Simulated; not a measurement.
# Band gap of Si2MoN4 (MoSi2N4-type monolayer) from density functionals to GW

Wanted: a ladder of band gaps for Si2MoN4 (MoSi2N4-type monolayer), from density functionals to G0W0.

Method: density functionals, hybrids and G0W0, plane waves, PAW.

### Step 1. Set-up

The cell holds 7 atoms: 1 Mo, 4 N and 2 Si. Its edges and angles: a = 2.890 Å, b = 2.890 Å, c = 37.100 Å, α = 90.0°, β = 90.0°, γ = 120.0°. Vacuum lies along c.

The structure was relaxed with PBEsol. The runs that relaxed it are not among those shown. The default PAW set here is soft_2. Its files were made with PBE. The Coulomb interaction is cut off across the vacuum.

### Step 2. PBEsol on the 9×9×1 mesh

Levels along a band path and on the mesh show where this functional puts the band edges.

This step: DFT, PBEsol, plane waves, PAW.

Input file input.yaml:

```yaml
crystal:
  lattice:
    - [2.8898995582, 0.0, 0.0]
    - [-1.4449497791, 2.5027264318, 0.0]
    - [0.0, 0.0, 37.1]
  atoms:
    - { symbol: Mo, position: [0.0, 0.0, 0.5] }
    - { symbol: "N", position: [0.3333333333, 0.6666666667, 0.5332982287] }
    - { symbol: "N", position: [0.3333333333, 0.6666666667, 0.4667017713] }
    - { symbol: Si, position: [0.3333333333, 0.6666666667, 0.5802011075] }
    - { symbol: Si, position: [0.3333333333, 0.6666666667, 0.4197988925] }
    - { symbol: "N", position: [0.6666666667, 0.3333333333, 0.5939103712] }
    - { symbol: "N", position: [0.6666666667, 0.3333333333, 0.4060896288] }
  periodic: [true, true, false]
kpoints:
  mp_grid: { grid: [9, 9, 1] }
  band_path:
    path:
      - [0, 0, 0]
      - [0.5, 0, 0]
      - [0.3333333333333, 0.3333333333333, 0]
      - [0, 0, 0]
    npoints: 10
hamiltonian:
  xc: pbesol
scf:
  occupations: { method: fermi_dirac, width: 0.02 }
  n_extra_bands: 6
output:
  eigenvalues: true
  write_density: true
  write_potential: true
  elf: true
  volumetric_format: npy
```

Run with:

```bash
$ dft run input.yaml --threads 3 --pin off --max-ram 92160MiB --backend cuda --events-out ev --progress --plain --runs-dir out --devices 1 --max-vram 13GiB
```

Numbers of over 12 decimals in the logs are rounded to 6 here.

The program printed:

```text
scf.n_extra_bands = 6 over 21 filled bands (N_el = 42.0): the run solves 27 bands
GPUs: using 1 of 1 available (devices: 1).
Engine: dft, x86_64-unknown-linux-gnu
Pseudopotentials: kind: paw
Pseudopotential: Mo, paw, valence charge 14, recommended cutoff 420 eV (normal), Mo.paw
Pseudopotential: N, paw, valence charge 5, recommended cutoff 420 eV (normal), N.paw
Pseudopotential: Si, paw, valence charge 4, recommended cutoff 420 eV (normal), Si.paw
Functional definition: PBEsol
  exchange = pbesol_x
  correlation = pbesol_c
device memory: the entry about to start is reckoned to put 2.0 GiB on a device that reports 38.4 GiB free (of which the cap on the GPU budget leaves the run 13.0 GiB)
GPU FFT provider: cuFFT
GPU libraries: cuBLAS 13.8.2, cuFFT 12.4.0, cuSOLVER 12.3.4
Crystal: 7 atoms, lattice volume = 268.330 Å³
Basis set: ecut = 420 eV, 5259 PW (Γ)
Bands: 27, of which v1, the nominal top of the filled ones, is band 21 counted from 1 (20 counted from 0)
Symmetry: 12 space group operations
Space group: P-6m2 (ITA 187), of the structure as read, at distance tolerance 6.4e-5 Å
k-points: 12 of 81 (time reversal used)
Non-local potential: Mo, projectors of the file, l = 0: 3, l = 1: 2, l = 2: 2, l = 3: 1
Non-local potential: N, projectors of the file, l = 0: 2, l = 1: 2, l = 2: 1
Non-local potential: Si, projectors of the file, l = 0: 2, l = 1: 2, l = 2: 2
PAW form: soft (Blöchl's): semilocal exchange-correlation on the pseudo side does not see the compensation charge
PAW frozen core: Mo, regenerated for the run's functional, and the local potential with it (the file was generated under x = pbe(κ = 0.804, μ = 0.219515), c = pbe(β = 0.066725))
PAW frozen core: N, regenerated for the run's functional, and the local potential with it (the file was generated under x = pbe(κ = 0.804, μ = 0.219515), c = pbe(β = 0.066725))
PAW frozen core: Si, regenerated for the run's functional, and the local potential with it (the file was generated under x = pbe(κ = 0.804, μ = 0.219515), c = pbe(β = 0.066725))
PAW one-centre angular grid: Mo, 590 points (default); XC on 64 Gauss nodes
PAW one-centre angular grid: N, 110 points (default); XC on 64 Gauss nodes
PAW one-centre angular grid: Si, 110 points (default); XC on 64 Gauss nodes
Initial density: superposition of atomic densities (neutral atoms: chi_scale 0, normalization atom), corrected by the library's trained network
Initial wavefunctions: pseudopotential atomic-orbital guess
GPU buffer pool allocated for 100000 grid points (all kernels)
GPU transforms: local potential and band sums: pruned to the plane-wave sphere, on 20×20×250
Functional: x = pbesol(κ = 0.804, μ = 0.123457), c = pbesol(β = 0.046)
SCF iter   1: F=—  HF=-7661.919650 eV  |F-HF|=—  |Δ(HF+E_count)|=         —  Δρ=6.80e-3  dr2=1.10e-1  ethr=1.77e-3  ⟨swp⟩=15.6  Hψ=2990  notcnv=0
preconditioner: auto → Resta (q_TF=auto, 2.003 Å⁻¹)  ε∞=2.3  [insulator: Δε(μ)=1.755 eV  Ē_g=11.446 eV  σ=0.020 eV  W_gap=1.00  n_scr=22 (ndim 8)  ℏωp=13.2 eV  f_vac=0.722  D(μ)=0.00/eV (n_scr^D=0)  ε∞_Penn≈2.3  vacuum switching on, ρ_ref=9.5e-3 e/Å³]
SCF iter   2: F=—  HF=-7661.894968 eV  |F-HF|=—  |Δ(HF+E_count)|=   2.47e-2  Δρ=2.34e-3  dr2=1.37e-2  ethr=2.61e-4  ⟨swp⟩=3.4  Hψ=870  notcnv=0  defer=24
SCF iter   3: F=—  HF=-7661.895627 eV  |F-HF|=—  |Δ(HF+E_count)|=   6.59e-4  Δρ=1.43e-3  dr2=5.68e-3  ethr=3.27e-5  ⟨swp⟩=3.2  Hψ=790  notcnv=0  defer=24
SCF iter   4: F=—  HF=-7661.895546 eV  |F-HF|=—  |Δ(HF+E_count)|=   8.05e-5  Δρ=6.47e-4  dr2=6.49e-4  ethr=1.35e-5  ⟨swp⟩=2.6  Hψ=537  notcnv=0  defer=24
SCF iter   5: F=—  HF=-7661.896086 eV  |F-HF|=—  |Δ(HF+E_count)|=   5.39e-4  Δρ=1.99e-4  dr2=1.35e-4  ethr=1.55e-6  ⟨swp⟩=3.4  Hψ=733  notcnv=0  defer=24
SCF iter   6: F=—  HF=-7661.896076 eV  |F-HF|=—  |Δ(HF+E_count)|=   9.79e-6  Δρ=5.62e-5  dr2=1.03e-5  ethr=3.21e-7  ⟨swp⟩=3.1  Hψ=644  notcnv=0  defer=24
SCF iter   7: F=—  HF=-7661.895916 eV  |F-HF|=—  |Δ(HF+E_count)|=   1.60e-4  Δρ=1.81e-5  dr2=1.20e-6  ethr=2.45e-8  ⟨swp⟩=3.2  Hψ=729  notcnv=0  defer=24
SCF iter   8: F=-7661.895917 eV  HF=-7661.895917 eV  |F-HF|=1.75e-8  |Δ(HF+E_count)|=   8.87e-7  Δρ=5.06e-6  dr2=7.49e-8  ethr=2.38e-10  ⟨swp⟩=15.0  Hψ=1925  notcnv=0
SCF 1 converged in 8 iterations: F = -7661.895917 eV  dr2 = 7.49e-8
[...]
device memory: the entry about to start is reckoned to put 2.3 GiB on a device that reports 39.7 GiB free (of which the cap on the GPU budget leaves the run 13.0 GiB)
NSCF: frozen V_eff on 31 k-points, pencils in batches of 32, up to order 120
WARN: The output density's exchange-correlation potential varies sharply where the density is thin. Do not read a vacuum level from v_tot or v_xc, or from such a field of the output density. On a cell that repeats whose density bears no net charge and no dipole along the vacuum's axis use v_es (v_loc + v_h of the components); under efield.dipole_correction with no amplitude use v_es + v_field, which holds any externa [...]
SCF converged after 8 iterations
Free energy (F): -7661.895917 eV
Harris-Foulkes:  -7661.895917 eV  (|F-HF|=1.75e-8)
Internal energy: -7661.895917 eV  (E = F + TS)
E sigma→0 (E₀):  -7661.895917 eV
Fermi energy:    -4.526948 eV
--- Per-component energies (eV) ---
  E_band       = -816.698212
  E_kinetic    = 1063.997816
  E_local      = -149067.112752  (includes V_loc(G=0)·N_el)
  E_nonlocal   = 374.318076
  E_hartree    = 73836.447060
  E_xc         = -535.408457
  E_vxc        = -633.553283  (∫ρ·V_xc dr)
  E_paw        = -4632.233245  (= ΣΔE_a)
  E_vpaw       = -227.245599  (= ΣTr[D̂ρ^β])
  E_aug_tail   = 0.000480  (compensation charges beyond the density's cutoff)
  E_ewald      = 71297.710290
  E_core_change = 0.384816  (= ΣΔE_core)
  E_smearing   = -0.000000  (= −TS)
  E_closure    = -0.000000  (closes the sum)
  Σ components = -7661.895917   (vs F -7661.895917, Δ=0.00e0)
--- Band table (eV; the first three rows and the last of 12) ---
  k-point 0: bands = [... 17 lower, -8.0332, -8.0332, -7.7588, -5.3841, -2.5572, -2.5572, -2.2696, -2.2696, ... 2 higher]
  k-point 1: bands = [... 17 lower, -8.2899, -8.2674, -7.5583, -5.6478, -2.7357, -2.6017, -2.3482, -1.9393, ... 2 higher]
  k-point 2: bands = [... 17 lower, -8.6903, -8.6165, -7.6874, -6.3897, -2.6622, -2.6462, -2.0682, -1.2382, ... 2 higher]
  k-point 11: bands = [... 17 lower, -8.4712, -8.0374, -7.6668, -5.7557, -3.6559, -1.2555, -0.3892, -0.3225, ... 2 higher]
```

Elapsed: 11 s, on 1 × NVIDIA H100 80GB HBM3 (shared by 6 runs) with 3 threads of AMD EPYC 7R13 (Zen 3), shared host; peak memory 0.96 GiB; 6 s of CPU time.

In the SCF lines HF is the Harris–Foulkes energy and dr2 the Hartree energy of the density residual, in eV; the loop may stop once dr2 is under the threshold and the program's other checks hold. Hψ counts applications of the Hamiltonian.

Numbers from this step:

| Item | Value |
| --- | --- |
| filled bands | 21 |
| gap | 1.728 eV |
| valence top at | Γ |
| conduction bottom at | K |
| least direct gap | 2.100 eV |
| cell height | 37.1 Å |
| thickness between outer atoms | 6.968 Å |
| ionisation potential (top face) | 5.384 eV |
| electron affinity (top face) | 3.656 eV |

Over mesh and path the gap is 1.728 eV, from k = Γ to k = (0.333, 0.333, 0.000). The least direct gap found is 2.100 eV, at k = (0.333, 0.333, 0.000). The program's warnings for this run: xc potential rough in thin density.

### Step 3. PBEsol+SOC on the 9×9×1 mesh

This run has two-component orbitals with spin-orbit coupling.

This step: DFT, PBEsol with spin-orbit coupling, plane waves, PAW.

Edit input.yaml of step 2 so:

```diff
@@ -26,4 +26,7 @@
 scf:
-  occupations: { method: fermi_dirac, width: 0.02 }
-  n_extra_bands: 6
+  occupations: { method: fixed }
+  n_extra_bands: 12
+magnetization:
+  noncollinear: true
+  spin_orbit: true
 output:
```

The program printed:

```text
[...]
GPUs: using 1 of 1 available (devices: 1).
[...]
non-collinear run that drives no moment, with spin-orbit: no starting moment large enough to seed its density (crystal.atoms[].spin), no starting occupations that ask for one, no magnetisation constraint and no magnetic field, so the semilocal B_xc is pinned to zero
[...]
GPU FFT provider: cuFFT
GPU libraries: cuBLAS 13.8.2, cuFFT 12.4.0, cuSOLVER 12.3.4
Crystal: 7 atoms, lattice volume = 268.330 Å³
Basis set: ecut = 420 eV, 5259 PW (Γ)
Bands: 54, of which v1, the nominal top of the filled ones, is band 42 counted from 1 (41 counted from 0)
Symmetry: 12 space group operations + 12 with time reversal
[...]
k-points: 12 of 81 (time reversal used)
Projection manifold: j_resolved (fully-relativistic pseudo-atomic orbitals)
[...]
GPU buffer pool allocated for 100000 grid points (all kernels)
[...]
site 2: m = (+0.0000, +0.0000, +0.0000) μB, |m| = 0.0000 μB  (R = 0.72 Å)
  site 3: m = (+0.0000, +0.0000, +0.0000) μB, |m| = 0.0000 μB  (R = 0.72 Å)
  site 4: m = (+0.0000, +0.0000, +0.0000) μB, |m| = 0.0000 μB  (R = 0.72 Å)
  site 5: m = (+0.0000, +0.0000, +0.0000) μB, |m| = 0.0000 μB  (R = 0.72 Å)
  site 6: m = (+0.0000, +0.0000, +0.0000) μB, |m| = 0.0000 μB  (R = 0.72 Å)
Free energy (F): -7663.047066 eV
[...]
Internal energy: -7663.047066 eV  (E = F + TS)
E sigma→0 (E₀):  -7663.047066 eV
Fermi energy:    -5.384330 eV
[...]
--- Band table (eV; the first three rows and the last of 12) ---
  k-point 0: bands = [... 38 lower, -7.7598, -7.7598, -5.3843, -5.3843, -2.6070, -2.6070, -2.5163, -2.5163, ... 8 higher]
  k-point 1: bands = [... 38 lower, -7.5594, -7.5594, -5.6478, -5.6478, -2.7523, -2.7523, -2.5928, -2.5928, ... 8 higher]
  k-point 2: bands = [... 38 lower, -7.6880, -7.6880, -6.3892, -6.3892, -2.7004, -2.7004, -2.6142, -2.6142, ... 8 higher]
  k-point 11: bands = [... 38 lower, -7.6815, -7.6515, -5.8198, -5.6911, -3.6588, -3.6560, -1.3488, -1.1651, ... 8 higher]
[key lines of the parts left out:]
SCF converged after 11 iterations
Magnetization: |M| = 0.0000 μB,  M = (+0.0000, +0.0000, +0.0000) μB
```

Run time: 9.7 s. Hardware: 1 × NVIDIA H100 80GB HBM3 (shared by 6 runs) with 3 threads; peak memory 1.4 GiB; 17 s of CPU time.

Numbers from this step:

- filled bands: 42
- gap: 1.726 eV
- valence top at: Γ
- conduction bottom at: K
- least direct gap: 2.032 eV
- cell height: 37.1 Å
- thickness between outer atoms: 6.968 Å
- ionisation potential (top face): 5.384 eV
- electron affinity (top face): 3.659 eV

Over mesh and path the gap is 1.726 eV, from k = Γ to k = (0.333, 0.333, 0.000). The least direct gap found is 2.032 eV, at k = (0.333, 0.333, 0.000). PBEsol+SOC against PBEsol: 1.726 − 1.728 = −0.002 eV, with the same mesh, set of files (read in its fully relativistic form for the spin-orbit run) and cutoff, and both edges at the same k points. The program's warnings for this run: xc potential rough in thin density.

### Step 4. r2SCAN on the 9×9×1 mesh

r2SCAN is a meta-GGA: it depends on the kinetic-energy density as well as on the density and its gradient.

This step: DFT, r2SCAN, plane waves, PAW.

Edit input.yaml of step 3 so:

```diff
@@ -17,21 +17,10 @@
   band_path:
-    path:
-      - [0, 0, 0]
-      - [0.5, 0, 0]
-      - [0.3333333333333, 0.3333333333333, 0]
-      - [0, 0, 0]
-    npoints: 10
+    path: [[0.0, 0.0, 0.0], [0.5, 0.0, 0.0], [0.3333333333, 0.3333333333, 0.0]]
+    npoints: 1
 hamiltonian:
-  xc: pbesol
+  xc: r2scan
 scf:
   occupations: { method: fixed }
-  n_extra_bands: 12
-magnetization:
-  noncollinear: true
-  spin_orbit: true
+  n_extra_bands: 6
 output:
   eigenvalues: true
-  write_density: true
-  write_potential: true
-  elf: true
-  volumetric_format: npy
```

The program printed:

```text
[...]
GPUs: using 1 of 1 available (devices: 1).
[...]
GPU FFT provider: cuFFT
GPU libraries: cuBLAS 13.8.2, cuFFT 12.4.0, cuSOLVER 12.3.4
Crystal: 7 atoms, lattice volume = 268.330 Å³
Basis set: ecut = 500 eV, 6747 PW (Γ), exchange–correlation on 96×96×1152 points (64 copies of the dense FFT grid, shifted against one another)
[...]
--- Band table (eV; the first three rows and the last of 12) ---
  k-point 0: bands = [... 17 lower, -8.2561, -8.2561, -7.9973, -5.4680, -2.4533, -2.4533, -2.0654, -2.0654, ... 2 higher]
  k-point 1: bands = [... 17 lower, -8.5223, -8.4928, -7.7924, -5.7428, -2.5986, -2.5006, -2.1203, -1.7323, ... 2 higher]
  k-point 2: bands = [... 17 lower, -8.9211, -8.8461, -7.9209, -6.4871, -2.5647, -2.5126, -1.8131, -1.0206, ... 2 higher]
  k-point 11: bands = [... 17 lower, -8.6534, -8.3074, -7.8961, -5.8776, -3.6500, -1.0877, -0.1269, -0.0760, ... 2 higher]
[key lines of the parts left out:]
SCF converged after 8 iterations
Free energy (F): -7792.624889 eV
Fermi energy:    -5.467984 eV
```

Wall time 7.3 s (1 × NVIDIA H100 80GB HBM3 (shared by 6 runs) with 3 threads); peak memory 1.4 GiB; 7.2 s of CPU time.

Numbers from this step:

```
gap                             : 1.818 eV
valence top at                  : Γ
conduction bottom at            : K
least direct gap                : 2.228 eV
ionisation potential (top face) : 5.468 eV
electron affinity (top face)    : 3.650 eV
```

Over mesh and listed points the gap is 1.818 eV, from k = Γ to k = (0.333, 0.333, 0.000). The least direct gap found is 2.228 eV, at k = (0.333, 0.333, 0.000). r2SCAN against PBEsol: 1.818 − 1.728 = +0.090 eV. The runs also differ in plane-wave cutoff (420 eV and 500 eV), so how much of this comes from the functional alone is not known.

### Step 5. HSE06 on the 9×9×1 mesh

HSE06 mixes in a quarter of exact exchange at short range.

This step: DFT, HSE06, plane waves, PAW.

Edit input.yaml of step 4 so:

```diff
@@ -20,3 +20,3 @@
 hamiltonian:
-  xc: r2scan
+  xc: hse06
 scf:
@@ -24,2 +24,3 @@
   n_extra_bands: 6
+  convergence: { dr2_threshold: 1.0e-10 }
 output:
```

The program printed:

```text
[...]
GPUs: using 1 of 1 available (devices: 1).
[...]
davidson cushion auto → on  (no smearing: the cushion is to keep the highest requested band from converging to the state above it; pin scf.eigensolver.cushion to override)
[...]
GPU FFT provider: cuFFT
GPU libraries: cuBLAS 13.8.2, cuFFT 12.4.0, cuSOLVER 12.3.4
Crystal: 7 atoms, lattice volume = 268.330 Å³
Basis set: ecut = 420 eV, 5259 PW (Γ)
[...]
k-point 0: bands = [... 17 lower, -8.8153, -8.8153, -8.6416, -5.9007, -2.1669, -2.1669, -1.7214, -1.7214, ... 2 higher]
  k-point 1: bands = [... 17 lower, -9.1362, -9.0736, -8.4237, -6.2025, -2.3499, -2.2215, -1.8005, -1.3625, ... 2 higher]
  k-point 2: bands = [... 17 lower, -9.6084, -9.5291, -8.5700, -6.9937, -2.2964, -2.2900, -1.4956, -0.5961, ... 2 higher]
  k-point 11: bands = [... 17 lower, -9.3536, -9.0116, -8.5726, -6.1974, -3.6144, -0.7217, 0.3071, 0.4440, ... 2 higher]
  the weakly bound empty levels are not read free of the cell's end (exact_exchange)
[key lines of the parts left out:]
Free energy (F): -7772.896467 eV
Fermi energy:    -5.900723 eV
```

Elapsed: 35 s, on 1 × NVIDIA H100 80GB HBM3 (shared by 6 runs) with 3 threads; peak memory 1.8 GiB.

Numbers from this step:

| Property | Result |
| --- | --- |
| gap | 2.286 eV |
| valence top at | Γ |
| conduction bottom at | K |
| least direct gap | 2.583 eV |
| ionisation potential (top face) | 5.901 eV |
| electron affinity (top face) | 3.614 eV |
| exact-exchange fraction | 0.25 |

Over mesh and listed points the gap is 2.286 eV, from k = Γ to k = (0.333, 0.333, 0.000). The least direct gap found is 2.583 eV, at k = (0.333, 0.333, 0.000). HSE06 against PBEsol: 2.286 − 1.728 = +0.558 eV, with the same mesh, files and cutoff, and both edges at the same k points.

### Step 6. PBE0 on the 9×9×1 mesh

PBE0 mixes in a quarter of exact exchange at all distances.

This step: DFT, PBE0, plane waves, PAW.

Edit input.yaml of step 5 so:

```diff
@@ -20,3 +20,3 @@
 hamiltonian:
-  xc: hse06
+  xc: pbe0
 scf:
@@ -24,3 +24,2 @@
   n_extra_bands: 6
-  convergence: { dr2_threshold: 1.0e-10 }
 output:
```

The program printed:

```text
[...]
GPUs: using 1 of 1 available (devices: 1).
[...]
GPU FFT provider: cuFFT
GPU libraries: cuBLAS 13.8.2, cuFFT 12.4.0, cuSOLVER 12.3.4
Crystal: 7 atoms, lattice volume = 268.330 Å³
Basis set: ecut = 420 eV, 5259 PW (Γ)
Bands: 27, of which v1, the nominal top of the filled ones, is band 21 counted from 1 (20 counted from 0)
Symmetry: 12 space group operations
[...]
k-points: 12 of 81 (time reversal used)
[...]
k-point 0: bands = [... 17 lower, -9.2044, -9.2044, -9.0401, -6.2683, -1.8089, -1.8089, -1.3566, -1.3566, ... 2 higher]
  k-point 1: bands = [... 17 lower, -9.5319, -9.4663, -8.8179, -6.5779, -1.9946, -1.8630, -1.4389, -0.9937, ... 2 higher]
  k-point 2: bands = [... 17 lower, -10.0116, -9.9353, -8.9670, -7.3852, -1.9381, -1.9297, -1.1296, -0.2212, ... 2 higher]
  k-point 11: bands = [... 17 lower, -9.7587, -9.4166, -8.9713, -6.5422, -3.3083, -0.3470, 0.6803, 0.8284, ... 2 higher]
  the weakly bound empty levels are not read free of the cell's end (exact_exchange)
[key lines of the parts left out:]
Free energy (F): -7773.104338 eV
Fermi energy:    -6.268307 eV
```

Run time: 35 s. Hardware: 1 × NVIDIA H100 80GB HBM3 (shared by 6 runs) with 3 threads; peak memory 1.8 GiB.

This step gave:

| Quantity | Value |
| --- | --- |
| gap | 2.960 eV |
| valence top at | Γ |
| conduction bottom at | K |
| least direct gap | 3.234 eV |
| ionisation potential (top face) | 6.268 eV |
| electron affinity (top face) | 3.308 eV |
| exact-exchange fraction | 0.25 |

Over mesh and listed points the gap is 2.960 eV, from k = Γ to k = (0.333, 0.333, 0.000). The least direct gap found is 3.234 eV, at k = (0.333, 0.333, 0.000). PBE0 against HSE06: 2.960 − 2.286 = +0.674 eV, with the same mesh, files and cutoff, and both edges at the same k points.

(Part 1 of 2 ends here.)

[Paths, hosts, dates, memory and timing lines, banners, echoed tables and standing remarks are left out of the program output.]

[Logs are printed without paths, hosts, clocks, repeated set-up lines and the standing remarks that a program may print on its own settings, such as how far it seeks lower states.]

[Runs of the session that timed out or met a known fault of the program may be left out.]

[Cells called generated may have been cut or substituted from an entry of the Crystallography Open Database or the Materials Project.]

[Hosts, paths, dates, database ids (printed as entryN), source tags and the programs' standing remarks are cut or masked in the printed files.]
